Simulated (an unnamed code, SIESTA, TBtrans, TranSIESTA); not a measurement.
# 3 layers of Pd in Al(100), on the host's in-plane sites: electron transport, part 2 of 4

Aim: how much does the transmission of 3 layers of Pd in Al(100), on the host's in-plane sites hang on the level of theory, and what does each level cost? The current runs along the third cell vector; the first and last atoms are layers of the leads.

SIESTA 5.4.2, TranSIESTA 5.4.2, TBtrans 5.4.2 and the unnamed code; PBE, numerical atomic orbitals (DZP), PseudoDojo norm-conserving files converted to PSML; other levels are named step by step (the session's first sound run).

So far. Step 2 (One principal layer of the lead): SIESTA lists orbital radii in bohr. The longest on the lead's atoms, 7.97 bohr, is 4.22 Å, so two such orbitals overlap up to 8.43 Å; the nearest atoms of layers two apart are 10.30 Å apart. The projectors of the pseudopotentials let the Hamiltonian reach a little farther than the overlap. Step 3 (The junction at zero bias, case PBE, DZP): The open region is not held to a fixed charge; it ends 0.0026 electron under neutrality, which is small.

In doubt: a PseudoDojo file used here is known to give poor structures and forces (step 4), which bears on pressures, cells, forces and phonons.

### Step 4. Transmission at zero bias, case PBE, DZP

This step: PBE, numerical atomic orbitals (DZP), PseudoDojo norm-conserving files converted to PSML; open system by non-equilibrium Green functions (TBtrans 5.4.2).

With the Hamiltonian fixed, the transmission follows on an energy grid along the real axis; no further self-consistency is needed.

TBT.fdf reads:

```
TS.Voltage 0 eV
%block TBT.k
  18 0 0 0.0
  0 18 0 0.0
  0 0 1 0.0
%endblock TBT.k
%block TBT.Contour.line
  from -1.02 eV to 1.02 eV
  delta 0.04 eV
  method mid-rule
%endblock TBT.Contour.line
TBT.T.Bulk true
TBT.DOS.Gf true
TBT.T.Eig 0
TBT.Elecs.Eta 0.0001 eV
%include DEV.fdf
```

Launch:

```bash
$ OMP_NUM_THREADS=1 mpirun -n 8 tbtrans TBT.fdf > dzp.tbt0.out
```

Numbers of over 12 decimals in the logs are rounded to 6 here.

The program printed:

```text
[set-up: chosen lines alone; mixer, timer, moment and ruler lines and repeats of a warning are left out throughout]
                           *  WELCOME TO TBtrans  *
reinit: Reading from file TBT.fdf
reinit: System Label: DEV
tbt: Number of transport k-points = 164
tbt: Electronic temperature (reference)             =  300.0000 K
tbt: No applied bias
tbt:           >> Electrodes <<
tbt: >> Left
tbt:   Chemical shift                               =    0.000000 eV
tbt:   Electronic temperature                       =  300.000000 K
tbt:   Electrode self-energy imaginary Eta          =  0.1000E-03 eV
tbt: >> Right
tbt:   Chemical shift                               =    0.000000 eV
tbt:   Electronic temperature                       =  300.000000 K
tbt:   Electrode self-energy imaginary Eta          =  0.1000E-03 eV
ts:              >> TBtrans contour <<
 Left principal cell is perfect!
 Right principal cell is perfect!
Region (8): [A]-device
  [ 5 -- 12 ]
  [ 1 -- 4 ]
  [ 5 -- 8 ]
  [ 13 -- 16 ]
  [ 9 -- 12 ]
Region (2): [TRI] device region
tbt: Estimated file size of DEV.TBT.nc: 7.316 MB
[...]
Currents (ensure entire Fermi function window):
Left -> Right, V [V] / I [A]:  0.00000     V /  0.00000     A
Left -> Right, V [V] / P [W]:  0.00000     V /  0.00000     W
```

Numbers from this step:

```
transmission at the Fermi level : 0.3937
open channels of the lead       : 1.682
conductance                     : 0.3802 G₀
conductance per area            : 3.61e14 S/m²
```

One spin. Table of transmission by energy, zero at the Fermi level:

```
energy (eV)  transmission
     -1.000         0.693
     -0.920         0.636
     -0.880         0.622
     -0.800         0.571
     -0.720         0.476
     -0.640         0.460
     -0.600         0.435
     -0.520         0.350
     -0.440         0.357
     -0.360         0.297
     -0.320         0.290
     -0.240         0.299
     -0.160         0.318
     -0.120         0.333
     -0.040         0.361
      0.000         0.394
      0.040         0.389
      0.120         0.411
      0.160         0.407
      0.240         0.391
      0.320         0.396
      0.360         0.376
      0.440         0.415
      0.520         0.448
      0.600         0.456
      0.640         0.471
      0.720         0.487
      0.800         0.469
      0.880         0.472
      0.920         0.479
      1.000         0.518
```

At the mean Fermi level; k in fractions of b1, b2. Transmission by k, the first 40 of 164 rows:

```csv
k1,k2,weight,t
-0.4444,0,0.006173,0.9311
-0.3889,0,0.006173,0.05208
-0.3333,0,0.006173,0.9974
-0.2778,0,0.006173,0.3451
-0.2222,0,0.006173,0.3986
-0.1667,0,0.006173,0.353
-0.1111,0,0.006173,0.3359
-0.05556,0,0.006173,0.4803
0,0,0.003086,0.7226
0.5,0,0.003086,1.101
-0.4444,0.05556,0.006173,0.8929
-0.3889,0.05556,0.006173,0.04091
-0.3333,0.05556,0.006173,0.1636
-0.2778,0.05556,0.006173,0.3976
-0.2222,0.05556,0.006173,0.4543
-0.1667,0.05556,0.006173,0.3839
-0.1111,0.05556,0.006173,0.3215
-0.05556,0.05556,0.006173,0.3717
0,0.05556,0.006173,0.4803
0.05556,0.05556,0.006173,0.3717
0.1111,0.05556,0.006173,0.3215
0.1667,0.05556,0.006173,0.3839
0.2222,0.05556,0.006173,0.4543
0.2778,0.05556,0.006173,0.3976
0.3333,0.05556,0.006173,0.1636
0.3889,0.05556,0.006173,0.04091
0.4444,0.05556,0.006173,0.8929
0.5,0.05556,0.006173,0.7066
-0.4444,0.1111,0.006173,0.06723
-0.3889,0.1111,0.006173,0.998
-0.3333,0.1111,0.006173,0.03926
-0.2778,0.1111,0.006173,0.7133
-0.2222,0.1111,0.006173,0.8129
-0.1667,0.1111,0.006173,0.5955
-0.1111,0.1111,0.006173,0.3846
-0.05556,0.1111,0.006173,0.3215
0,0.1111,0.006173,0.3359
0.05556,0.1111,0.006173,0.3215
0.1111,0.1111,0.006173,0.3846
0.1667,0.1111,0.006173,0.5955
```

Mulliken DOS an atom, one spin over height of the atomic layer and energy from the Fermi level.

Ten even steps from '_' (0.12 states/eV) to '@' (1.47 states/eV), each cell a mean:
```
________________
________________
________________
________________
________________
______..________
________________
________________
________________
______..________
..__::::++--%%++
____..--..______
______--________
____..--..______
____::**::______
____++@@++______
____==@@==______
____==@@==______
____--%%--______
____::##::______
____::==::______
____::##::______
```
Columns: height of the atomic layer (Å) from 9.09 to 22.8; rows upwards: energy from the Fermi level (eV) from -1 to 1.

One spin. Open channels of the lead against energy, zero at the Fermi level:

energy (eV), open channels of the lead and a bar from the least value:
```
   -1.000       1.55 #####
   -0.960       1.58 #######
   -0.880       1.56 ######
   -0.840       1.56 ######
   -0.800       1.56 ######
   -0.720       1.56 ######
   -0.680       1.53 ####
   -0.640       1.53 ####
   -0.560       1.53 ####
   -0.520       1.56 ######
   -0.440       1.55 #####
   -0.400       1.48 
   -0.360       1.51 ##
   -0.280       1.51 ##
   -0.240       1.51 ##
   -0.200       1.55 #####
   -0.120       1.53 ####
   -0.080       1.58 #######
   -0.040       1.71 #################
    0.000       1.68 ###############
    0.040       1.71 #################
    0.080       1.71 #################
    0.120       1.68 ##############
    0.200       1.75 ####################
    0.240       1.80 ########################
    0.280       1.80 ########################
    0.360       1.64 ############
    0.400       1.68 ##############
    0.440       1.70 ################
    0.520       1.68 ##############
    0.560       1.68 ##############
    0.640       1.75 ####################
    0.680       1.75 ####################
    0.720       1.75 ####################
    0.800       1.73 ##################
    0.840       1.77 ######################
    0.880       1.80 ########################
    0.960       1.89 ##############################
    1.000       1.86 ############################
```

One spin; device region. Table of density of states, device by energy, zero at the Fermi level; read off at these points:

| energy (eV) | density of states, device (states/eV) |
| --- | --- |
| -1.000 | 2.51 |
| -0.960 | 3.35 |
| -0.920 | 2.56 |
| -0.800 | 2.47 |
| -0.720 | 2.94 |
| -0.640 | 4.47 |
| -0.600 | 3.41 |
| -0.520 | 3.72 |
| -0.440 | 3.83 |
| -0.320 | 2.35 |
| -0.240 | 1.96 |
| -0.160 | 1.74 |
| -0.040 | 1.80 |
| 0.000 | 2.29 |
| 0.040 | 9.24 |
| 0.160 | 1.49 |
| 0.240 | 1.42 |
| 0.320 | 1.57 |
| 0.440 | 1.37 |
| 0.520 | 1.46 |
| 0.600 | 1.53 |
| 0.720 | 1.75 |
| 0.800 | 1.42 |
| 0.920 | 1.29 |
| 1.000 | 1.47 |

The conductance is 0.380 G0. By hand: With G0 = 2e²/h = 77.48 µS, G = 0.380 × 77.48 µS = 29.5 µS, a resistance of 33.9 kΩ a cell. Per area that is a resistance of 0.00277 Ω µm², or 2.14 fΩ m² once the contact resistance of the lead's 1.684 channels (thermal mean) is taken off.

### Step 5. The same cell by plane waves

This step: PBE, plane waves with PAW; transmission by layers (unnamed code).

Plane waves have no basis tied to the atoms, so this run checks the orbital bases from outside. It uses PAW potentials and a periodic cell whose end atoms stand for the leads. Level: PBE, plane waves with PAW; transmission by layers.

input.yaml reads:

```yaml
crystal:
  lattice:
    - [2.856711396, 0.0, 0.0]
    - [0.0, 2.856711396, 0.0]
    - [0.0, 0.0, 31.8810467111]
  atoms:
    - { symbol: Al, position: [0.0, 0.0, 0.0316802647] }
    - { symbol: Al, position: [0.5, 0.5, 0.0950407942] }
    - { symbol: Al, position: [0.0, 0.0, 0.1584013237] }
    - { symbol: Al, position: [0.5, 0.5, 0.2217618532] }
    - { symbol: Al, position: [0.0, 0.0, 0.2851223827] }
    - { symbol: Al, position: [0.5, 0.5, 0.3484829121] }
    - { symbol: Pd, position: [0.0, 0.0, 0.4095486963] }
    - { symbol: Pd, position: [0.5, 0.5, 0.4683197353] }
    - { symbol: Pd, position: [0.0, 0.0, 0.5270907742] }
    - { symbol: Al, position: [0.5, 0.5, 0.5881565584] }
    - { symbol: Al, position: [0.0, 0.0, 0.6515170879] }
    - { symbol: Al, position: [0.5, 0.5, 0.7148776173] }
    - { symbol: Al, position: [0.0, 0.0, 0.7782381468] }
    - { symbol: Al, position: [0.5, 0.5, 0.8415986763] }
    - { symbol: Al, position: [0.0, 0.0, 0.9049592058] }
    - { symbol: Al, position: [0.5, 0.5, 0.9683197353] }
kpoints:
  mp_grid: { grid: [10, 10, 1] }
hamiltonian:
  xc: pbe
scf:
  occupations: { method: fermi_dirac, width: 0.05 }
output:
  transmission: { leads: [[0, 2]], e_range: [-1.0, 1.0], de: 0.04, kmesh: [18, 18] }
  write_potential: true
  write_density: true
  volumetric_format: npy
```

Launch:

```bash
$ dft run input.yaml --threads 8 --pin off --max-ram 16384MiB --backend cpu --events-out ev --progress --plain --runs-dir out
```

The program printed:

```text
Engine: dft, x86_64-unknown-linux-gnu
Pseudopotentials: kind: paw
Pseudopotential: Al, paw, valence charge 3, recommended cutoff 420 eV (normal), Al.paw
Pseudopotential: Pd, paw, valence charge 18, recommended cutoff 420 eV (normal), Pd.paw
Functional definition: PBE
  parameter kappa = 0.804
  parameter beta = 0.066725
  exchange = pbe_x(kappa = kappa, mu = beta*pi^2/3)
  correlation = pbe_c(beta = beta)
Crystal: 16 atoms, lattice volume = 260.175 Å³
Basis set: ecut = 420 eV, 5087 PW (Γ)
Bands: 63, of which v1, the nominal top of the filled ones, is band 47 counted from 1 (46 counted from 0)
Symmetry: 16 space group operations
Space group: P4/mmm (ITA 123), of the structure as read, at distance tolerance 6.4e-5 Å
k-points: 21 of 100
Non-local potential: Al, projectors of the file, l = 0: 2, l = 1: 2, l = 2: 1
Non-local potential: Pd, projectors of the file, l = 0: 2, l = 1: 2, l = 2: 2, l = 3: 1
PAW form: soft (Blöchl's): semilocal exchange-correlation on the pseudo side does not see the compensation charge
PAW one-centre angular grid: Al, 110 points (default); XC on 64 Gauss nodes
PAW one-centre angular grid: Pd, 590 points (default); XC on 64 Gauss nodes
Initial density: superposition of atomic densities (neutral atoms: chi_scale 0, normalization atom), corrected by the library's trained network
Initial wavefunctions: pseudopotential atomic-orbital guess
Functional: x = pbe(κ = 0.804, μ = 0.219515), c = pbe(β = 0.066725)
SCF iter   1: F=—  HF=-27907.760702 eV  |F-HF|=—  |Δ(HF+E_count)|=         —  Δρ=3.21e-3  dr2=1.04e-1  ethr=1.77e-3  ⟨swp⟩=7.9  Hψ=6104  notcnv=0  defer=14
preconditioner: auto → Kerker (q_TF=auto, 2.298 Å⁻¹)  [metal: Δε(μ)=0.014 eV  Ē_g=6.370 eV  σ=0.050 eV  W_gap=0.07  n_scr=50 (ndim 8)  ℏωp=19.1 eV  f_vac=0.000  D(μ)=9.58/eV (n_scr^D=78)]
SCF iter   2: F=—  HF=-27907.761830 eV  |F-HF|=—  |Δ(HF+E_count)|=   1.13e-3  Δρ=1.27e-3  dr2=2.67e-2  ethr=1.12e-4  ⟨swp⟩=1.1  Hψ=1536  notcnv=0  defer=40
SCF iter   3: F=—  HF=-27907.761145 eV  |F-HF|=—  |Δ(HF+E_count)|=   6.85e-4  Δρ=5.05e-4  dr2=5.62e-3  ethr=2.87e-5  ⟨swp⟩=1.0  Hψ=1201  notcnv=0  defer=40
SCF iter   4: F=—  HF=-27907.760904 eV  |F-HF|=—  |Δ(HF+E_count)|=   2.42e-4  Δρ=1.67e-4  dr2=3.11e-4  ethr=6.04e-6  ⟨swp⟩=1.1  Hψ=1210  notcnv=0  defer=40
SCF iter   5: F=—  HF=-27907.760884 eV  |F-HF|=—  |Δ(HF+E_count)|=   1.92e-5  Δρ=2.68e-5  dr2=5.01e-6  ethr=3.35e-7  ⟨swp⟩=1.2  Hψ=1244  notcnv=0  defer=40
SCF iter   6: F=—  HF=-27907.760881 eV  |F-HF|=—  |Δ(HF+E_count)|=   3.43e-6  Δρ=5.96e-6  dr2=1.08e-6  ethr=5.39e-9  ⟨swp⟩=1.8  Hψ=1499  notcnv=0  defer=40
SCF iter   7: F=—  HF=-27907.760881 eV  |F-HF|=—  |Δ(HF+E_count)|=   2.51e-8  Δρ=3.04e-6  dr2=1.69e-7  ethr=1.16e-9  ⟨swp⟩=1.0  Hψ=1201  notcnv=0  defer=40
SCF iter   8: F=-27907.760881 eV  HF=-27907.760881 eV  |F-HF|=1.73e-8  |Δ(HF+E_count)|=   3.87e-9  Δρ=1.25e-6  dr2=1.76e-8  ethr=1.08e-10  ⟨swp⟩=8.5  Hψ=3657  notcnv=0
SCF 1 converged in 8 iterations: F = -27907.760881 eV  dr2 = 1.76e-8
  greatest PAW one-centre occupation: 0.999 electrons in one spin orbital (limit 2), on the Pd atom at site 7 (counted from 0), in its partial waves of l = 0
transmission: 239 of 2310 steps passed
transmission: 462 of 2310 steps passed
[...]
transmission: 2310 of 2310 steps passed
SCF converged after 8 iterations
Free energy (F): -27907.760881 eV
Harris-Foulkes:  -27907.760881 eV  (|F-HF|=1.73e-8)
Internal energy: -27907.684074 eV  (E = F + TS)
E sigma→0 (E₀):  -27907.722477 eV
Entropy (-TS):   -0.076807 eV (-4.800 meV/atom)
Fermi energy:    9.937373 eV
--- Per-component energies (eV) ---
  E_band       = -731.300809
  E_kinetic    = 1836.704445
  E_local      = -90205.042062  (includes V_loc(G=0)·N_el)
  E_nonlocal   = 784.625734
  E_hartree    = 44450.012312
  E_xc         = -1022.443069
  E_vxc        = -1011.222763  (∫ρ·V_xc dr)
  E_paw        = -17326.284676  (= ΣΔE_a)
  E_vpaw       = -1036.441618  (= ΣTr[D̂ρ^β])
  E_aug_tail   = 0.000569  (compensation charges beyond the density's cutoff)
  E_ewald      = 33574.742674
  E_smearing   = -0.076807  (= −TS)
  E_closure    = 0.000000  (closes the sum)
  Σ components = -27907.760881   (vs F -27907.760881, Δ=0.00e0)
--- Band table (eV; the first three rows and the last of 21) ---
  k-point 0: bands = [... 43 lower, 9.7350, 11.2685, 11.8816, 13.7256, 14.8094, 15.1638, 15.3003, 15.5371, ... 12 higher]
  k-point 1: bands = [... 43 lower, 10.1227, 11.6855, 12.0506, 12.7005, 12.8370, 13.0743, 13.3682, 13.7885, ... 12 higher]
  k-point 2: bands = [... 43 lower, 10.0335, 10.1913, 10.3549, 10.6364, 10.7567, 11.1125, 11.6098, 12.2124, ... 12 higher]
  k-point 20: bands = [... 43 lower, 9.2276, 9.2640, 9.2640, 9.5102, 9.6548, 9.7359, 9.7380, 9.8410, ... 12 higher]
--- Transmission ---
  basis      : 69 plane waves across, 42 finite elements along
  points     : 55, standing for a mesh of 18 x 18
  energies   : 51 from -1.000000 to 1.000000 eV about the Fermi level, 0.040000 eV apart; the leads are filled to 0.000000 eV, and channels, transmission and decay are at 0.000000 eV
  crystal 0  : Al2, at the sites [0, 2], period 4.0400 Å, over 26.26 Å; its Hamiltonian steps by up to 5.8 meV
    offset         : up to 0.0000 Å between an atom of the period and one for which it stands
    channels       : 1.731481e0 a spin
    conductance    : none, the energies end too early or step too widely for 300 K: set another output.transmission.e_range or a lower de, or, where they end at an eighth of basis.ecutwfc, a higher one
    slowest decay  : 0.0339 /Å at (0.5000, 0.4444)
  junction   : crystal 0 to crystal 0, -0.70 to 27.14 Å
    transmission   : 4.197907e-1 a spin
    conductance    : none, the energies end too early or step too widely for 300 K: set another output.transmission.e_range or a lower de, or, where they end at an eighth of basis.ecutwfc, a higher one
```

Elapsed: 29 s, on 8 threads; peak memory 1.2 GiB.

The column dr2 measures how far the density is from self-consistency, as an energy; F and HF (Harris–Foulkes) agree once it is small.

This step gave:

```
free energy                     : -27907.7609 eV
transmission at the Fermi level : 0.4198
```

One spin. Table of transmission by energy, zero at the Fermi level:

```csv
energy (eV),transmission
-1.000,0.682
-0.920,0.648
-0.800,0.574
-0.720,0.486
-0.600,0.445
-0.520,0.352
-0.480,0.378
-0.440,0.355
-0.320,0.316
-0.240,0.323
-0.160,0.343
-0.040,0.380
0.000,0.420
0.040,0.398
0.120,0.445
0.160,0.409
0.240,0.401
0.320,0.411
0.440,0.447
0.520,0.457
0.600,0.477
0.720,0.506
0.800,0.476
0.920,0.502
1.000,0.547
```

One spin. Table of open channels of the lead by energy, zero at the Fermi level:

| energy (eV) | open channels of the lead |
| --- | --- |
| -1.000 | 1.55 |
| -0.960 | 1.55 |
| -0.880 | 1.56 |
| -0.840 | 1.56 |
| -0.800 | 1.56 |
| -0.720 | 1.56 |
| -0.680 | 1.53 |
| -0.640 | 1.53 |
| -0.560 | 1.53 |
| -0.520 | 1.53 |
| -0.440 | 1.55 |
| -0.400 | 1.51 |
| -0.360 | 1.51 |
| -0.280 | 1.51 |
| -0.240 | 1.53 |
| -0.200 | 1.55 |
| -0.120 | 1.53 |
| -0.080 | 1.56 |
| -0.040 | 1.71 |
| 0.000 | 1.73 |
| 0.040 | 1.71 |
| 0.080 | 1.71 |
| 0.120 | 1.71 |
| 0.200 | 1.75 |
| 0.240 | 1.80 |
| 0.280 | 1.80 |
| 0.360 | 1.70 |
| 0.400 | 1.68 |
| 0.440 | 1.70 |
| 0.520 | 1.68 |
| 0.560 | 1.70 |
| 0.640 | 1.75 |
| 0.680 | 1.75 |
| 0.720 | 1.77 |
| 0.800 | 1.75 |
| 0.840 | 1.77 |
| 0.880 | 1.77 |
| 0.960 | 1.86 |
| 1.000 | 1.89 |

The transmission at the Fermi level is 0.420.

At the Fermi level the transmission is 0.420.

(Continued in part 3 of 4.)

[Logs are printed without paths, hosts, clocks, repeated set-up lines and the standing remarks that a program may print on its own settings, such as how far it seeks lower states.]

[Hosts, paths, dates, database ids (printed as entryN), source tags and the programs' standing remarks are cut or masked in the printed files.]

[The hand estimate by Mott's formula is printed only where it lies within 25 % of the full integral.]
